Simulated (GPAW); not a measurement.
## GaN: optical spectrum from first principles

Wanted: where GaN starts to absorb, how strongly, and its refractive index. The cell comes from an older database entry, whose edges can differ from later determinations, mostly by under a per cent.

Main program and level: GPAW 26.7.0; DFT, PBE, plane-wave PAW (GPAW data sets), scalar-relativistic, RPA, optical limit.

The database entry behind the starting cell differs from later determinations by our own check (about 0.3 % short, ideal inner coordinate), so it need not match the best structure at ambient conditions.

### 1. Set-up

The structure is hexagonal, space group P6_3mc (No. 186). The conventional cell has a = 3.180 Å, b = 3.180 Å, c = 5.166 Å, α = 90.00°, β = 90.00°, γ = 120.00°. Ga has 4 N at 1.94 to 1.95 Å nearest. Nearest to N lie 4 Ga at 1.94 to 1.95 Å. Farther neighbours and most contacts between anions are not listed.

### 2. Ground state

First the ground state: is it a metal or has it a gap?

This step: DFT, PBE, plane-wave PAW (GPAW data sets), scalar-relativistic, ground state (GPAW 26.7.0).

The input, gs.py:

```python
from ase import Atoms
from ase.dft.bandgap import bandgap
from gpaw import GPAW, PW, FermiDirac

atoms = Atoms(['Ga', 'Ga', 'N', 'N'],
              cell=[[3.180000000000, 0.000000000000, 0.000000000000],
                    [-1.590000000000, 2.753960784000, 0.000000000000],
                    [0.000000000000, 0.000000000000, 5.166000000000]],
              scaled_positions=[[0.666666666700, 0.333333333300, 0.500000000000],
                                [0.333333333300, 0.666666666700, 0.000000000000],
                                [0.666666666700, 0.333333333300, 0.875000000000],
                                [0.333333333300, 0.666666666700, 0.375000000000]],
              pbc=[True, True, True])
atoms.calc = GPAW(mode=PW(550), xc='PBE', kpts={'size': (9, 9, 5), 'gamma': True},
                  occupations=FermiDirac(0.05), maxiter=150, txt='gs.txt')
print('energy (eV)', atoms.get_potential_energy())
print('Fermi level (eV)', atoms.calc.get_fermi_level())
print('valence electrons', atoms.calc.get_number_of_electrons())
print('gap (eV)', bandgap(atoms.calc, output=None)[0])
print('direct gap (eV)', bandgap(atoms.calc, direct=True, output=None)[0])
atoms.calc.write('gs.gpw')
```

On the command line:

```
> OMP_NUM_THREADS=1 python gs.py
```

Numbers of over 12 decimals in the logs are rounded to 6 here.

What it wrote:

```text
__  _  _
 | _ |_)|_||  |
 |__||  | ||/\| - 26.7.0

Versions:
  Python: 3.12.14
  ASE:    3.29.0
  Numpy:  2.5.5
  Scipy:  1.18.1
  Libxc:  7.0.0

Input parameters:
  mode=PW(ecut=550.0),
  kpts=MonkhorstPack(size=(9, 9, 5), gamma=True),
  maxiter=150,
  occupations=Occupations(name='fermi-dirac', width=0.05, fixmagmom=False),
  xc=XC(name='PBE')

Diagonalizing LCAO Hamiltonian
Converting LCAO to pw mode

           N

           Ga
        N

        Ga

Atoms  # Å, Bohr magnetons
|   | symbol |         x |        y |        z |    initial magnetic moments |
| 0 |     Ga |  1.590000 | 0.917987 | 2.583000 | ( 0.0000,  0.0000,  0.0000) |
| 1 |     Ga | -0.000000 | 1.835974 | 0.000000 | ( 0.0000,  0.0000,  0.0000) |
| 2 |      N |  1.590000 | 0.917987 | 4.520250 | ( 0.0000,  0.0000,  0.0000) |
| 3 |      N | -0.000000 | 1.835974 | 1.937250 | ( 0.0000,  0.0000,  0.0000) |

Unit cell  # Å
| periodic |         x |        y |        z |  lengths |     angles |
|      yes |  3.180000 | 0.000000 | 0.000000 | 3.180000 |  90.000000 |
|      yes | -1.590000 | 2.753961 | 0.000000 | 3.180000 |  90.000000 |
|      yes |  0.000000 | 0.000000 | 5.166000 | 5.166000 | 120.000000 |

Number of symmetries: 6
Symmetry operations  # r_c * U_cc + t_c -> r_c
|   | kind |            matrix            |
| 0 |  σ   |  1, 1, 0,  0,-1, 0,  0, 0, 1 |
| 1 |  E   |  1, 0, 0,  0, 1, 0,  0, 0, 1 |
| 2 |  C3  |  0, 1, 0, -1,-1, 0,  0, 0, 1 |
| 3 |  σ   |  0,-1, 0, -1, 0, 0,  0, 0, 1 |
| 4 |  σ   | -1, 0, 0,  1, 1, 0,  0, 0, 1 |
| 5 |  C3  | -1,-1, 0,  1, 0, 0,  0, 0, 1 |

BZ-sampling:
  Number of BZ points: 405
  Number of IBZ points: 50

  Monkhorst-Pack size: [9, 9, 5]
  Monkhorst-Pack shift: [0, 0, 0]

K-points  # in reciprocal-cell coordinates
|     |                                coordinates |     weight |
|   0 | (  0.00000000,   0.00000000,   0.00000000) | 0.00246914 |
|   1 | (  0.00000000,   0.00000000,   0.20000000) | 0.00493827 |
|   2 | (  0.00000000,   0.00000000,   0.40000000) | 0.00493827 |
|   3 | (  0.11111111,   0.00000000,  -0.40000000) | 0.01481481 |
|   4 | (  0.11111111,   0.00000000,  -0.20000000) | 0.01481481 |
|   5 | (  0.11111111,   0.00000000,   0.00000000) | 0.01481481 |
|   6 | (  0.11111111,   0.00000000,   0.20000000) | 0.01481481 |
|   7 | (  0.11111111,   0.00000000,   0.40000000) | 0.01481481 |
|   8 | (  0.22222222,  -0.11111111,   0.00000000) | 0.01481481 |
|   9 | (  0.22222222,  -0.11111111,   0.20000000) | 0.02962963 |
| ... |                                            |            |
|  49 | (  0.44444444,   0.44444444,   0.40000000) | 0.02962963 |

Plane wave coefficients: 1350
Cutoff: 550.0 eV

Spin-components: 1 (collinear spins)
Bands:           14
Projectors:      20
Spin-degeneracy: 2
Datatype:        complex128

Parallelization:
  kpt:    1
  domain: 1
  band:   1

Density:
  Valence electrons: 16.0
  Components: 1
  Grid points: [18 18 28]
  Charge: 0.0  # |e|

Potential:
  Grid points: [18 18 28]

species:
  Ga:
    name:    Gallium
    id:
    Z:       31.0
    valence: 3
    core:    28
    charge:  0.0  # [|e|]
    compensation charges:
      type: gauss
      rc: 0.37  # [Å]
      lmax: 2
    cutoffs:
      filter: 2.06  # [Å]
      core: 4.17  # [Å]
    projectors
    | kind |    occ | energy [eV] | rcut [Å] |
    |   4s |  2.000 |      -8.945 |    1.164 |
    |   4p |  1.000 |      -2.580 |    1.164 |
    |    s |        |      18.266 |    1.164 |
    |    p |        |      24.631 |    1.164 |
    |    d |        |       0.000 |    1.164 |

    Using partial waves for Ga as LCAO basis

  N:
    name:    Nitrogen
    id:
    Z:       7.0
    valence: 5
    core:    2
    charge:  0.0  # [|e|]
    compensation charges:
      type: gauss
      rc: 0.18  # [Å]
      lmax: 2
    cutoffs:
      filter: 1.11  # [Å]
      core: 0.96  # [Å]
    projectors
    | kind |    occ | energy [eV] | rcut [Å] |
    |   2s |  2.000 |     -18.583 |    0.603 |
    |   2p |  3.000 |      -7.089 |    0.529 |
    |    s |        |       8.629 |    0.603 |
    |    p |        |      20.123 |    0.529 |
    |    d |        |       0.000 |    0.577 |

    Using partial waves for N as LCAO basis

Reference energy: -108732.786066  # eV

eigensolver:
  PPCG
  Converge bands: occupied
  niter=2

density mixing:
  MSR1-Mixer
  Pratt-step length: 0.05
  Maximum mixing coefficient: 0.75
  Old densities: 10
  SVD Regularization: 0.005
  Good broyden scale: 1.0
  Trust region scale: 1.0
  Backstep threshold: 4.0
  History deletion threshold: 6.0
  Fourier metric: weight=20.0, sigma=0.015

occupation numbers:
  Fermi-Dirac:
    width: 0.0500  # eV

poisson solver:
  ecut: 4400.0  # eV

xc functional:
  name: PBE with 2 nearest neighbor stencil

convergence criteria:
- Maximum [total energy] change in last 3 cyles: 0.0005 eV / valence electron
- Maximum integral of absolute [dens]ity change: 0.0001 electrons / valence electron
- Maximum integral of absolute [eigenst]ate change: 4e-08 eV^2 / valence electron
maximum number of iterations: 150

SCF iterations
|iter     |      energy | eigst |  dens |
|iter:   1||  -26.973989 | -0.31 |       |
|iter:   2||  -26.048386 | -1.69 | -0.57 |
|iter:   3||  -23.501049 | -0.32 | -0.62 |
|iter:   4||  -23.502061 | -2.37 | -1.30 |
|iter:   5||  -23.502463c| -3.33 | -1.58 |
|iter:   6||  -23.502540c| -5.03 | -2.84 |
|iter:   7||  -23.502563c| -6.15 | -3.19 |
|iter:   8||  -23.502563c| -7.60c| -4.38c|

Converged in 8 steps
SCF loop duration: 11.567 s (1.446 s/step)
Energy contributions relative to reference atoms: (reference = -108732.786066)

Energy contributions:
  Kinetic:          67.788804
  Coulomb:         -58.326406
  Zero:              0.054282
  External:          0.000000
  Xc:              -33.019242
  Entropy:          -0.000000
  Spinorbit:         0.000000
  ----------------------------
  Free energy:     -23.502563
  Extrapolated:    -23.502563

dipole moment: (-0.000023, -0.000040, -11.573269)  # |e|*Ang

Fermi level: 7.513
Eigenvalues  # (at kpt = [0.000, 0.000, 0.000])
| band index |      eig [eV] | occ [0-2] |
|          0 |        -9.472 |     2.000 |
|          1 |        -7.098 |     2.000 |
|          2 |        -0.529 |     2.000 |
|          3 |         5.533 |     2.000 |
|          4 |         5.533 |     2.000 |
|          5 |         6.512 |     2.000 |
|          6 |         6.584 |     2.000 |
|          7 |         6.584 |     2.000 |
|          8 |         8.606 |     0.000 |
|          9 |        10.957 |     0.000 |
|         10 |        15.945 |     0.000 |
|         11 |        16.574 |     0.000 |
|         12 |        16.574 |     0.000 |
|         13 |        17.514 |     0.000 |

Gap: 2.021 eV
Transition (v -> c):
  (s=0, k=0, n=7, [0.00, 0.00, 0.00]) -> (s=0, k=0, n=8, [0.00, 0.00, 0.00])
No difference between direct/indirect transitions

--- standard output ---
energy (eV) -23.502563
Fermi level (eV) 7.513417
valence electrons 16.0
gap (eV) 2.021317
direct gap (eV) 2.021317
```

Elapsed: 13 s, on 1 thread of Arm Neoverse V2, shared host; peak memory 0.16 GiB.

Read-outs, printed or worked out from the files:

- energy: -23.50 eV
- Fermi energy: 7.513 eV
- gap on the k-mesh: 2.021 eV
- direct gap on the mesh: 2.021 eV
- electrons: 16

There is a gap, 2.02 eV on this mesh (points off the mesh can give less), so no carriers' term is needed.

### 3. Bands for the response

At the fixed density, many empty bands are solved on the mesh of the response, since the spectrum sums over them.

This step: DFT, PBE, plane-wave PAW (GPAW data sets), scalar-relativistic, bands at fixed density (GPAW 26.7.0).

The input, nscf.py:

```python
from ase.dft.bandgap import bandgap
from gpaw import GPAW, FermiDirac

calc = GPAW('gs.gpw').fixed_density(kpts={'size': (12, 12, 6), 'gamma': True}, nbands=41, convergence={'bands': 35},
                                    occupations=FermiDirac(0.001), txt='nscf.txt')
print('gap (eV)', bandgap(calc, output=None)[0])
print('direct gap (eV)', bandgap(calc, direct=True, output=None)[0])
print('top band over the Fermi level (eV)', min(calc.get_eigenvalues(kpt=k)[34] for k in range(len(calc.get_ibz_k_points()))) - calc.get_fermi_level())
calc.write('full.gpw', mode='all')
```

On the command line:

```
> OMP_NUM_THREADS=1 python nscf.py
```

What it wrote:

```text
Diagonalizing LCAO Hamiltonian
Converting LCAO to pw mode
convergence criteria:
- Maximum integral of absolute [eigenst]ate change: 4e-08 eV^2 / valence electron
maximum number of iterations: 150

SCF iterations
|iter     |      energy | eigst |  dens |
|iter:   1||             | +3.47 |       |
|iter:   2||             | +1.86 |       |
|iter:   3||             | +0.80 |       |
|iter:   4||             | -0.44 |       |
|iter:   5||             | -1.64 |       |
|iter:   6||             | -2.83 |       |
|iter:   7||             | -4.01 |       |
|iter:   8||             | -5.17 |       |
|iter:   9||             | -6.32 |       |
|iter:  10||             | -7.10 |       |
|iter:  11||             | -7.73c|       |
SCF steps: 11
  __  _  _
 | _ |_)|_||  |
 |__||  | ||/\| - 26.7.0

Versions:
  Python: 3.12.14
  ASE:    3.29.0
  Numpy:  2.5.5
  Scipy:  1.18.1
  Libxc:  7.0.0

Input parameters:
  mode=PW(ecut=550.0),
  convergence={'bands': 35},
  gpts=array([18, 18, 28]),
  kpts=MonkhorstPack(size=(12, 12, 6), gamma=True),
  maxiter=150,
  nbands=41,
  occupations=Occupations(name='fermi-dirac', width=0.001, fixmagmom=False),
  parallel={},
  xc=XC(name='PBE')

--- standard output ---
gap (eV) 2.021317
direct gap (eV) 2.021317
top band over the Fermi level (eV) 29.785178
```

Elapsed: 88 s, on 1 thread; peak memory 0.26 GiB.

### 4. Dielectric function, RPA

Transitions between filled and empty bands, summed over the zone, give the optical response, so mesh, band count and broadening shape it.

The induced potential is part of this response.

This step: DFT, PBE, plane-wave PAW (GPAW data sets), scalar-relativistic, RPA, optical limit (GPAW 26.7.0).

The input, df.py:

```python
from gpaw.response.df import DielectricFunction

df = DielectricFunction('full.gpw', frequencies={'type': 'nonlinear', 'domega0': 0.03, 'omega2': 8},
                        ecut=50,
                        eta=0.12,
                        nbands=35,
                        txt='df.txt')
for direction in ['x', 'z']:
    df.get_dielectric_function(xc='RPA', direction=direction, filename=f'df_{direction}.csv')
```

On the command line:

```
> OMP_NUM_THREADS=1 python df.py
```

What it wrote:

```text
Using integrator: PointIntegrator
NonLinearFrequencyDescriptor(from 0.000 to 49.462 eV, 464 points)
Nonperiodic BCs:  [False False False]
Using integrator: PointIntegrator
NonLinearFrequencyDescriptor(from 0.000 to 49.462 eV, 464 points)
Nonperiodic BCs:  [False False False]

Calculating chi0 body with:
    Ground state adapter containing:
    Number of spins: 1
    Number of kpoints: 864
    Number of irreducible kpoints: 100
    Number of completely occupied states: 8
    Number of partially occupied states: 8

    Linear response parametrization:
    q_c: [0.0, 0.0, 0.0]
    Number of frequency points: 464
    Planewave cutoff: 50.0
    Number of bands: 35
    Number of planewaves: 35
    Broadening (eta): 0.12

Integrating chi0 body.

Symmetries of q_c:
    Direct symmetries (Uq -> q): 6
    Indirect symmetries (TUq -> q): 6
In total 12 allowed symmetries.

100 groups of equivalent kpoints. 88.425926% reduction.

Integral kind: spectral function

Calculating chi0 optical extensions with:
    Ground state adapter containing:
    Number of spins: 1
    Number of kpoints: 864
    Number of irreducible kpoints: 100
    Number of completely occupied states: 8
    Number of partially occupied states: 8

    Linear response parametrization:
    Number of frequency points: 464
    Planewave cutoff: 50.0
    Number of bands: 35
    Number of planewaves: 35
    Broadening (eta): 0.12
Integrating chi0 head and wings.

Symmetries of q_c:
    Direct symmetries (Uq -> q): 6
    Indirect symmetries (TUq -> q): 6
In total 12 allowed symmetries.

100 groups of equivalent kpoints. 88.425926% reduction.

Integral kind: spectral function wings
```

The job ended after 11 s (1 thread; peak memory 0.23 GiB).

Read-outs, printed or worked out from the files:

```
electronic dielectric constant ε∞, mean over x, y and z (by symmetry where fewer were run) : 5.549
main peak of Im epsilon, first axis                                                        : 6.445 eV
```

Some rows of df_x.csv (energy; Re and Im without local fields; Re and Im with them):

```text
0.000000, 5.715594, 0.000000, 5.510536, -0.000000
0.429336, 5.742542, 0.015397, 5.537576, 0.015460
0.878195, 5.834848, 0.035493, 5.630390, 0.035753
1.347938, 6.034924, 0.073921, 5.832563, 0.074972
1.840057, 6.541061, 0.338778, 6.348806, 0.347777
2.356191, 6.577219, 0.399426, 6.377751, 0.410961
2.898142, 6.144651, 0.942316, 5.914088, 0.980969
3.467895, 6.005696, 1.473454, 5.723817, 1.559031
4.067647, 6.612324, 2.016926, 6.323246, 2.121501
4.699832, 7.642575, 1.757512, 7.289264, 1.839044
5.367152, 8.204063, 3.354483, 7.706395, 3.462957
6.072622, 6.273029, 5.715574, 5.539402, 5.811318
6.819608, 4.611473, 6.357736, 3.734733, 6.133778
7.611886, 3.814528, 6.800317, 2.952442, 6.108312
8.453705, 2.032117, 5.404994, 1.376009, 4.668291
9.349861, 0.933046, 4.754000, 0.493174, 3.820160
10.305790, 0.736123, 4.694605, 0.718302, 3.531854
11.327680, -0.117778, 6.687543, 1.294317, 4.845279
12.422601, -2.683170, 3.718963, -1.388015, 4.264993
13.598673, -1.680140, 1.895373, -1.374918, 2.156692
```

(Continued in part 2 of 2.)

[Machine, clock and banner lines and Python warnings are left out of the logs.]

[Logs are printed without paths, hosts, clocks, repeated set-up lines and the standing remarks that a program may print on its own settings, such as how far it seeks lower states.]

[Hosts, paths, dates, database ids (printed as entryN), source tags and the programs' standing remarks are cut or masked in the printed files.]
